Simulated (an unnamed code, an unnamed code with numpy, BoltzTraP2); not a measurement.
# Band extrema and thermoelectric coefficients of Mg2SO (invented, alpha-NaFeO2 type), part 3 of 3

Wanted: the gap, valleys, effective masses and constant-relaxation-time transport of Mg2SO (invented, alpha-NaFeO2 type).

unnamed code; DFT PBE, scalar-relativistic, plane waves, PAW.

So far, gap on the ground-state mesh (eV): step 2 (a first look on a coarse mesh) 3.12; step 3 (rough relaxation) 0.980; step 4 (relaxing the structure) 0.954; step 5 (tighter thresholds) 0.952. The relaxed cell has a = 3.366, c = 16.640 Å (conventional setting).

### Step 7. Curvature at the band edges

Central differences along 13 directions give the curvature at each extremum. Two step lengths are used, which the caption names.

File input.yaml:

```yaml
crystal:
  lattice:
    - [1.683091533, 0.9717333496, 5.546753128]
    - [-1.683091533, 0.9717333496, 5.546753128]
    - [0.0, -1.9434666994, 5.5467531279]
  atoms:
    - { symbol: O, position: [1.0, 0.0, 0.0] }
    - { symbol: S, position: [0.5, 0.5, 0.5] }
    - { symbol: Mg, position: [0.2614709177, 0.2614709177, 0.2614709177] }
    - { symbol: Mg, position: [0.7385290823, 0.7385290823, 0.7385290823] }
kpoints:
  mp_grid: { grid: [9, 9, 9] }
hamiltonian:
  xc: pbe
scf:
  occupations: { method: gaussian, width: 0.01 }
  n_extra_bands: 10
output:
  eigenvalues: true
  eigenstates:
    kpoints:
      - [0.0, 0.0, 0.0]
      - [0.002142979, -0.002142979, 0.0]
      - [0.001237249, 0.001237249, -0.002474499]
      - [0.007062345, 0.007062345, 0.007062345]
      - [0.002390182, -0.000640447, -0.001749735]
      - [0.000640447, -0.002390182, 0.001749735]
      - [0.006509147, 0.003478518, 0.004993832]
      - [-0.003478518, -0.006509147, -0.004993832]
      [... 98 more points cut here ...]
checkpoint:
  read: start.run
  write: ck
  compress: false
  write_wavefunctions: false
  write_every: 100000
```

The run is started by

```console
$ dft run input.yaml --threads 2 --pin off --max-ram 5120MiB --backend cpu --events-out ev --progress --plain --runs-dir out
```

Numbers of over 12 decimals in the logs are rounded to 6 here.

What it wrote:

```text
[...]
Crystal: 4 atoms, lattice volume = 54.431 Å³
Basis set: ecut = 420 eV, 1075 PW (Γ), FFT grids on a1−a3, a2−a3, a3
Bands: 26, of which v1, the nominal top of the filled ones, is band 16 counted from 1 (15 counted from 0)
Symmetry: 12 space group operations
[...]
k-points: 85 of 729
[...]
SCF iter   7: F=-5321.980695 eV  HF=-5321.980695 eV  |F-HF|=1.82e-12  |Δ(HF+E_count)|=  1.82e-12  Δρ=8.66e-9  dr2=1.41e-14  ethr=1.00e-12  ⟨swp⟩=1.0  Hψ=4760  notcnv=0
SCF 1 converged in 7 iterations: F = -5321.980695 eV  dr2 = 1.41e-14
[...]
SCF converged after 7 iterations
Free energy (F): -5321.980695 eV
[...]
Internal energy: -5321.980695 eV  (E = F + TS)
E sigma→0 (E₀):  -5321.980695 eV
Fermi energy:    8.691315 eV
[...]
--- Band table (eV; the first three rows and the last of 85) ---
  k-point 0: bands = [... 12 lower, 5.3377, 6.6240, 8.2153, 8.2153, 9.1672, 14.0766, 16.4832, 16.4832, ... 6 higher]
  k-point 1: bands = [... 12 lower, 5.2793, 6.5453, 7.3466, 8.0300, 9.7654, 14.7570, 15.8535, 16.6193, ... 6 higher]
  k-point 2: bands = [... 12 lower, 5.1369, 5.7197, 6.3138, 7.6174, 10.9654, 14.1897, 14.9897, 16.9078, ... 6 higher]
  k-point 84: bands = [... 12 lower, 5.2583, 5.2888, 7.4142, 7.9970, 11.5151, 14.2275, 14.8890, 16.2260, ... 6 higher]
```

The job ended after 2.4 s (2 threads of Intel Xeon 6975P-C (Granite Rapids), shared host; peak memory 0.42 GiB; 4.5 s of CPU time).

This step gave:

```
gap                             : 0.9519 eV
least direct gap at the extrema : 0.9519 eV
```

Principal masses from central differences at 0.008 and 0.03 1/Å; none where several bands meet, where no mass tensor could be fitted or where the gap at the point is too small for a parabola. Band extrema:

```tsv
band	point	k1	k2	k3	valleys in the zone	degeneracy	E - E_VBM (eV)	direct gap there (eV)	m1 (m_e)	m2 (m_e)	m3 (m_e)	DOS mass of one valley (m_e)	conductivity mass (m_e)	non-parabolicity (1/eV)
conduction	Γ	0	0	0	1	1	0.9519	0.9519	0.211	0.303	0.303	0.268	0.264	-
valence	Γ	0	0	0	1	2	0	0.9519	-	-	-	-	-	-
```

Cartesian directions of the cell. Directional masses, by row:

```tsv
band	point	branch from the edge	offset from the edge (eV)	m along 100 (m_e)	m along 010 (m_e)	m along 001 (m_e)	m along 110 (m_e)	m along 101 (m_e)	m along 011 (m_e)	m along 111 (m_e)
conduction	Γ	1	0	0.303	0.303	0.211	0.303	0.249	0.249	0.264
valence	Γ	1	0	1.12	1.12	9.63	1.12	2.02	2.37	1.48
valence	Γ	2	0	0.199	0.199	9.63	0.199	0.389	0.379	0.3
```

The band alignment (eV, zero at the valence-band maximum):

```tsv
	energy (eV)
conduction Γ	0.95
valence Γ	0.00
valence Γ	0.00
```

The refined gap is 0.952 eV, within a few meV of the value on the ground-state mesh.

### Step 8. Transport from the interpolated bands

Boltzmann transport with one relaxation time: doping only moves the chemical potential, and τ drops out of the Seebeck and Hall coefficients.

This step: DFT PBE, scalar-relativistic, plane waves, PAW (unnamed code with numpy post-processing).

Numbers from this step:

```yaml
hole_density_of_states_mass_at_300_k: 2.96 m_e, all valleys
electron_density_of_states_mass_at_300_k: 0.273 m_e, all valleys; rough where light
gap_used: 0.9519 eV
```

Rigid bands, constant relaxation time; rows that the mesh does not resolve are left out; y agrees with x. Transport, by row, the first 40 of 47 rows:

```tsv
T (K)	doping (cm^-3, + holes)	mu - E_VBM (eV)	S x (uV/K)	S z (uV/K)	sigma/tau x (1/(Ω m s))	sigma/tau z (1/(Ω m s))	kappa_e/tau x (W/(m K s))	kappa_e/tau z (W/(m K s))	S² sigma/tau x (W/(m K² s))	S² sigma/tau z (W/(m K² s))	R_H, B along z (cm³/C)	Lorenz number (1e-8 V²/K²)	conductivity mass (m_e)	minority/majority carriers	mean S with tau ~ 1/DOS (uV/K)
300	-1.00e21	1.915	-11.7	-10.8	5.24e19	7.37e19	3.82e14	5.39e14	7.17e9	8.53e9	-0.00621	2.43	0.474	8.60e-34	-3.1
300	-3.00e20	1.448	-21.8	-21.4	1.95e19	2.84e19	1.41e14	2.06e14	9.25e9	1.30e10	-0.0208	2.42	0.376	2.00e-25	-8.6
300	-1.00e20	1.209	-42.1	-41.7	7.38e18	1.09e19	5.24e13	7.73e13	1.31e10	1.90e10	-0.0624	2.36	0.329	6.30e-21	-22.7
300	-3.00e19	1.07	-84.3	-84.8	2.41e18	3.58e18	1.60e13	2.36e13	1.72e10	2.58e10	-0.208	2.21	0.302	4.50e-18	-52.8
300	-1.00e19	1.002	-147.2	-149.4	8.45e17	1.23e18	5.15e12	7.53e12	1.83e10	2.75e10	-0.625	2.03	0.289	1.90e-16	-105.6
300	-3.00e18	0.9546	-236.2	-238.7	2.60e17	3.76e17	1.49e12	2.18e12	1.45e10	2.14e10	-2.09	1.92	0.283	3.90e-15	-189.2
300	-1.00e18	0.9214	-326.1	-328.6	8.74e16	1.26e17	4.91e11	7.16e11	9.30e9	1.36e10	-6.26	1.88	0.281	4.20e-14	-277.1
300	-1.00e17	0.8597	-522.3	-524.9	8.78e15	1.26e16	4.88e10	7.10e10	2.40e9	3.48e9	-62.6	1.86	0.28	4.60e-12	-472.3
300	1.00e17	0.1849	835.4	767.6	4.06e15	1.23e14	2.09e10	3.35e8	2.83e9	72600000	113	1.7	1.03	4.60e-12	792
300	1.00e18	0.1253	637	569.2	4.06e16	1.23e15	2.09e11	3.35e9	1.65e10	3.98e8	11.3	1.7	1.03	4.60e-14	593.7
300	3.00e18	0.0968	542.5	474.5	1.22e17	3.68e15	6.26e11	1.00e10	3.58e10	8.28e8	3.77	1.7	1.03	5.10e-15	499.4
300	1.00e19	0.0652	439.1	370.9	4.05e17	1.21e16	2.09e12	3.34e10	7.82e10	1.67e9	1.13	1.71	1.03	4.50e-16	396.7
300	3.00e19	0.0355	345.5	276.7	1.22e18	3.53e16	6.28e12	9.94e10	1.45e11	2.70e9	0.376	1.71	1.03	4.80e-17	305
300	1.00e20	-2.00e-4	245.2	174.5	4.04e18	1.06e17	2.11e13	3.23e11	2.43e11	3.23e9	0.112	1.73	1.03	3.60e-18	210.8
300	3.00e20	-0.0411	157.9	85	1.20e19	2.39e17	6.48e13	9.02e11	3.00e11	1.73e9	0.0371	1.79	1.04	2.50e-19	137.5
300	1.00e21	-0.1178	72.4	13	3.90e19	3.66e17	2.42e14	2.25e12	2.05e11	62200000	0.011	2.07	1.08	3.80e-21	67.4
600	-1.00e21	1.911	-23	-21.6	5.22e19	7.34e19	7.57e14	1.06e15	2.75e10	3.41e10	-0.00622	2.42	0.475	3.20e-17	-6.2
600	-3.00e20	1.442	-43.4	-42.7	1.94e19	2.82e19	2.74e14	3.98e14	3.65e10	5.13e10	-0.0208	2.36	0.379	9.20e-13	-18.8
600	-1.00e20	1.199	-81.5	-80.7	7.28e18	1.07e19	9.66e13	1.42e14	4.83e10	6.98e10	-0.0625	2.21	0.335	3.00e-10	-47.6
600	-3.00e19	1.05	-148.9	-149	2.34e18	3.46e18	2.86e13	4.18e13	5.19e10	7.68e10	-0.209	2.03	0.311	1.80e-8	-104.3
600	-1.00e19	0.9641	-229	-229.9	8.06e17	1.18e18	9.32e12	1.36e13	4.22e10	6.26e10	-0.627	1.92	0.302	2.90e-7	-178.7
600	-3.00e18	0.891	-326.8	-328.2	2.45e17	3.59e17	2.77e12	4.03e12	2.62e10	3.87e10	-2.09	1.88	0.299	3.90e-6	-274.2
600	-1.00e18	0.831	-419.7	-421.2	8.20e16	1.20e17	9.21e11	1.34e12	1.44e10	2.13e10	-6.27	1.87	0.298	3.80e-5	-366.3
600	-1.00e17	0.7107	-613.4	-618.5	8.26e15	1.21e16	1.29e11	1.34e11	3.11e9	4.62e9	-62.1	2.28	0.297	0.0038	-563.1
600	1.00e17	0.4229	891.5	36.2	3.99e15	1.13e14	1.13e11	6.17e10	3.17e9	148000	108	5.91	1.05	0.0038	306.4
600	1.00e18	0.304	709.2	618.1	3.94e16	6.64e14	3.72e11	1.37e10	1.98e10	2.54e8	11.1	1.59	1.06	3.90e-5	679.9
600	3.00e18	0.2471	614.6	535.4	1.18e17	1.98e15	1.09e12	1.34e10	4.47e10	5.67e8	3.69	1.54	1.06	4.30e-6	592.7
600	1.00e19	0.1845	511	433.1	3.94e17	6.55e15	3.65e12	3.41e10	1.03e11	1.23e9	1.11	1.54	1.06	3.80e-7	490.1
600	3.00e19	0.1267	416.5	338.7	1.18e18	1.93e16	1.10e13	9.94e10	2.05e11	2.21e9	0.369	1.54	1.06	4.20e-8	396.2
600	1.00e20	0.0608	313.4	235.4	3.93e18	6.07e16	3.69e13	3.29e11	3.86e11	3.36e9	0.111	1.56	1.07	3.50e-9	294.8
600	3.00e20	-0.0065	220.4	142.6	1.17e19	1.55e17	1.14e14	9.76e11	5.70e11	3.15e9	0.0367	1.61	1.07	3.20e-10	205.9
600	1.00e21	-0.1077	123	52.1	3.83e19	3.16e17	4.17e14	3.06e12	5.79e11	8.57e8	0.0109	1.81	1.1	1.30e-11	114.8
900	-3.00e20	1.432	-64.7	-63.5	1.91e19	2.78e19	3.92e14	5.67e14	8.00e10	1.12e11	-0.0209	2.27	0.384	2.00e-8	-30.2
900	-1.00e20	1.182	-115.8	-114.8	7.12e18	1.05e19	1.35e14	1.96e14	9.55e10	1.38e11	-0.0627	2.09	0.342	1.50e-6	-72.4
900	-3.00e19	1.016	-195.8	-195.4	2.26e18	3.34e18	3.99e13	5.81e13	8.68e10	1.27e11	-0.209	1.95	0.322	4.20e-5	-144.8
900	-1.00e19	0.908	-281.5	-281.9	7.72e17	1.14e18	1.35e13	1.91e13	6.12e10	9.03e10	-0.627	1.92	0.316	5.10e-4	-227.6
900	-3.00e18	0.8067	-377.3	-382.1	2.36e17	3.46e17	5.37e12	5.75e12	3.36e10	5.05e10	-2.06	2.24	0.312	0.0063	-326.1
900	-1.00e18	0.7228	-434.2	-471.5	8.45e16	1.21e17	5.46e12	2.05e12	1.59e10	2.69e10	-5.53	4.96	-	0.053	-414.6
900	-1.00e17	0.624	-217.5	-576.6	3.10e16	3.44e16	1.17e13	7.22e11	1.47e9	1.14e10	-8.57	27.7	-	0.67	-513.5
900	1.00e17	0.5923	9.1	-607	2.71e16	2.30e16	1.32e13	6.10e11	2260000	8.48e9	-3.81	39	-	0.67	-536
```

Mean of the diagonal. Seebeck coefficient against p-type doping:

```tsv
p-type doping (cm^-3)	300 K (μV/K)	600 K (μV/K)	900 K (μV/K)
1.0e17	813	606	-196
1.0e18	614	679	190
3.0e18	520	588	324
1.0e19	416	485	461
3.0e19	323	390	421
1.0e20	222	287	325
3.0e20	134	194	232
1.0e21	52.6	99.3	134
```

The density of states by energy, zero at the valence-band maximum; read off at these points:

```tsv
energy (eV)	density of states (states/eV/cell)
-1.50	1.22
-1.44	1.25
-1.40	1.10
-1.32	1.40
-1.30	1.25
-1.20	1.64
-1.18	1.65
-1.10	1.34
-1.00	1.11
-0.92	1.11
-0.90	0.894
-0.80	0.825
-0.70	0.793
-0.60	0.800
-0.54	0.839
-0.50	0.755
-0.40	0.75
-0.30	0.669
-0.20	0.552
-0.10	0.551
0.00	0.056
0.10	0
0.20	0
0.30	0
0.40	0
0.50	0
0.60	0
0.70	0
0.80	0
0.90	0
1.00	0.012
1.10	0.023
1.20	0.0320
1.30	0.043
1.40	0.0540
1.50	0.062
1.60	0.065
1.70	0.0830
1.80	0.094
1.90	0.104
2.00	0.131
2.10	0.122
2.20	0.129
2.30	0.167
2.40	0.176
```

The hot, lightly doped rows show conduction by both carriers. Its onset is set by the gap, which a semilocal level does not get right.

Settings: bands on 18×18×18 points, 3245 star functions (5 a point), sums on 120×120×120; no shift of the gap.

The thermal density-of-states mass of electrons, 0.27 mₑ, agrees with 0.27 mₑ from the curvature and the valley count.

### Step 9. BoltzTraP2

A public code on the same bands checks the own sums.

This step: DFT PBE, scalar-relativistic, plane waves, PAW; rigid bands, constant relaxation time (BoltzTraP2 26.3.1).

The run is started by

```console
$ btp2 -vv -n 2 interpolate -m 5 -e -0.1 -E 0.1 boltztrap.boltztrap
$ btp2 -vv -n 2 integrate interpolation.bt2 300:1000:300
```

What it wrote:

```text
[... loader messages cut ...]
INFO    │ successfully loaded a VASP calculation
INFO    │ Fermi energy: 0.319400
INFO    │ Number of independent second-order linear response tensors: 2
INFO    │ Nvalence (before BANDANA) = 32.0
INFO    │ BANDANA output
INFO    │ 13 0.152610 0.243427 True
INFO    │ 14 0.185507 0.301907 True
INFO    │ 15 0.209178 0.301907 True
INFO    │ 16 0.336890 0.491553 True
INFO    │ Nvalence (after BANDANA chops off low and high lying bands) = 6.0
INFO    │ there are 580 irreducible k points in the input
INFO    │ 2900 irreducible k points have been requested
INFO    │ 12 unique rotations
INFO    │ 34800 total k points in the sphere
INFO    │ 3055 irreducible k points have been generated
INFO    │ the interpolation took 0.749 s
INFO    │ about to save the results to <dir>
INFO    │ saving the results took 0.0725 s
INFO    │ successfully loaded a BT2 calculation
INFO    │ Fermi energy: 0.319400
INFO    │ sucessfully loaded interpolation.bt2
INFO    │ rebuilding the bands took 0.607 s
INFO    │ computing the DOS took 0.218 s
INFO    │ smoothing the DOS took 0.000471 s
INFO    │ Temperatures: [300. 600. 900.]
INFO    │ Fermi level from DFT: 0.319400
INFO    │ Refined Fermi level: 0.319521
INFO    │ Intrinsic chemical potential for each T: [0.31952079 0.31952079 0.31952079]
INFO    │ Chemical potentials: [0.17893664 0.17941158 0.17988653 0.18036148 0.18083642 0.18131137
INFO    │  ...
INFO    │ computing the FD moments took 0.126 s
INFO    │ trace output file: interpolation.trace
INFO    │ conductivity/seebeck output file: interpolation.condtens
INFO    │ Hall coefficient output file: interpolation.halltens
INFO    │ JSON output file: interpolation.btj
```

Wall time 4.3 s (2 threads); peak memory 0.63 GiB.

Resolved: 1.6 or more steps of the interpolation mesh to the thermal or Fermi wavevector, and some 400 points in the thermal shell; interpolated between the rows of .condtens and .halltens to the stated doping; y agrees with x. Transport, by row:

```tsv
T (K)	doping (cm^-3, + holes)	mu - E_VBM (eV)	S x (uV/K)	S z (uV/K)	sigma/tau x (1/(Ω m s))	sigma/tau z (1/(Ω m s))	kappa_e/tau x (W/(m K s))	kappa_e/tau z (W/(m K s))	R_H xyz, B along z (cm³/C)	resolved by the mesh
300	-1.00e21	1.915	-7.2	-15.7	5.44e19	7.33e19	3.66e14	5.43e14	-0.00596	yes
300	-3.00e20	1.448	-21.9	-18.7	2.00e19	2.85e19	1.36e14	2.04e14	-0.0203	yes
300	-1.00e20	1.208	-37.3	-37.8	7.35e18	1.08e19	5.18e13	7.82e13	-0.0628	no
300	-3.00e19	1.07	-86.4	-85.3	2.45e18	3.61e18	1.58e13	2.39e13	-0.205	no
300	-1.00e19	1.002	-149.3	-155.8	8.38e17	1.20e18	5.16e12	7.35e12	-0.63	no
300	-1.00e18	0.9196	-319.1	-329.8	8.60e16	1.16e17	5.30e11	7.27e11	-6.38	no
300	1.00e18	0.1253	639.8	567	4.04e16	1.25e15	1.99e11	3.45e9	11.2	yes
300	1.00e19	0.0652	441.5	368.9	4.04e17	1.23e16	2.01e12	3.43e10	1.12	yes
300	3.00e19	0.0355	347.1	275	1.22e18	3.56e16	6.09e12	1.02e11	0.372	yes
300	1.00e20	-1.00e-4	245.1	173.4	4.06e18	1.06e17	2.10e13	3.27e11	0.111	yes
300	3.00e20	-0.0411	158.5	84.7	1.20e19	2.38e17	6.54e13	9.09e11	0.0371	yes
300	1.00e21	-0.1178	68.1	13.1	3.90e19	3.67e17	2.47e14	2.23e12	0.011	yes
600	-1.00e21	1.911	-22.3	-22.1	5.24e19	7.35e19	7.53e14	1.06e15	-0.00619	yes
600	-3.00e20	1.442	-44	-42.5	1.94e19	2.81e19	2.73e14	3.99e14	-0.0208	yes
600	-1.00e20	1.199	-81.1	-79.4	7.23e18	1.07e19	9.68e13	1.43e14	-0.0629	yes
600	-3.00e19	1.05	-148.5	-149.7	2.35e18	3.48e18	2.84e13	4.13e13	-0.208	no
600	-1.00e19	0.9637	-229.1	-232.5	8.04e17	1.18e18	9.30e12	1.33e13	-0.628	yes
600	-1.00e18	0.8301	-419.1	-424.3	8.15e16	1.18e17	9.28e11	1.31e12	-6.31	yes
600	1.00e18	0.3041	709.2	617.9	3.95e16	6.66e14	3.69e11	1.31e10	11	yes
600	1.00e19	0.1846	511.1	432.6	3.95e17	6.57e15	3.63e12	3.41e10	1.1	yes
600	3.00e19	0.1267	416.6	338.2	1.18e18	1.94e16	1.09e13	1.00e11	0.368	yes
600	1.00e20	0.0609	313.4	235	3.94e18	6.07e16	3.69e13	3.31e11	0.11	yes
600	3.00e20	-0.0065	220.3	142.5	1.18e19	1.54e17	1.14e14	9.80e11	0.0367	yes
600	1.00e21	-0.1078	123	52.2	3.84e19	3.16e17	4.17e14	3.06e12	0.0109	yes
900	-1.00e21	1.905	-34.3	-32.5	5.20e19	7.30e19	1.12e15	1.56e15	-0.00622	yes
900	-3.00e20	1.432	-65.1	-63.6	1.91e19	2.78e19	3.92e14	5.67e14	-0.0209	yes
900	-1.00e20	1.182	-115.7	-114.1	7.10e18	1.05e19	1.35e14	1.97e14	-0.0629	yes
900	-3.00e19	1.016	-195.4	-195.4	2.26e18	3.35e18	3.99e13	5.76e13	-0.209	yes
900	-1.00e19	0.9076	-281.2	-282.8	7.71e17	1.13e18	1.35e13	1.89e13	-0.628	yes
900	-1.00e18	0.7223	-433.2	-472.7	8.44e16	1.20e17	5.49e12	2.02e12	-5.53	yes
900	1.00e18	0.4944	598.2	-629.1	4.53e16	6.97e15	8.34e12	8.77e11	7.3	yes
900	1.00e19	0.3197	547.4	286.6	3.86e17	5.15e15	6.11e12	1.08e12	1.09	yes
900	3.00e19	0.2336	454.5	354.8	1.16e18	1.34e16	1.59e13	5.01e11	0.363	yes
900	1.00e20	0.1369	351.1	272.7	3.85e18	4.24e16	5.26e13	4.92e11	0.109	yes
900	3.00e20	0.0419	257.2	181.8	1.15e19	1.14e17	1.61e14	1.17e12	0.0362	yes
900	1.00e21	-0.0874	156.8	88.7	3.76e19	2.70e17	5.76e14	3.82e12	0.0107	yes
```

Where its mesh resolves the carriers it lies within 3 µV/K of the own sums, in the mean over directions.

### Step 10. Results

| Property | Result |
| --- | --- |
| gap | 0.952 eV, direct |
| valence-band maximum | Γ |
| conduction-band minimum | Γ |
| electron masses (mₑ) | 0.211, 0.303, 0.303 |
| hole masses along [100], from the top branch down (mₑ) | 1.12, 0.199 |
| hole masses along [001], from the top branch down (mₑ) | 9.63, 9.63 |
| Seebeck coefficient at 300 K, n-type 1e19 cm⁻³ (x, y, z) | -147, -147, -149 µV/K |
| Seebeck coefficient at 300 K, p-type 1e19 cm⁻³ (x, y, z) | 439, 439, 371 µV/K |

Mg2SO (invented, alpha-NaFeO2 type) has a direct gap of 0.95 eV at this level, from Γ to Γ, with conductivity masses of 0.26 mₑ (from the curvature) for electrons and 1.0 mₑ (thermal average) for holes. The valence top is 2-fold degenerate, so holes have several branches whose masses depend on direction. At 1e20 cm⁻³ and 300 K the power factor over τ is larger for holes, by a factor of 11; equal relaxation times are assumed, which favours heavy bands. At low doping and high temperature, carriers excited across this gap cut the Seebeck coefficient and raise the Lorenz number. BoltzTraP2 and the finer own interpolation differ by 0 µV/K in the median over 30 shared points, 3 at most. Between 1e17 and 1e18 cm⁻³ the Seebeck coefficient of holes falls by 198 µV/K, the (k/e) ln 10 = 198 µV/K a decade of a non-degenerate gas. Semilocal functionals usually give gaps that are too small, and light masses that are too light along with them. The structure was built on a prototype and is not known to exist; its stability against other structures was not tested. Heavy hole masses rest on level differences of a few meV, which the changing plane-wave count disturbs at this cutoff; they can be off by a quarter.

[Launcher and loader lines and one remark on files are left out of these logs.]

[Logs are printed without paths, hosts, clocks, repeated set-up lines and the standing remarks that a program may print on its own settings, such as how far it seeks lower states.]

[Hosts, paths, dates, database ids (printed as entryN), source tags and the programs' standing remarks are cut or masked in the printed files.]
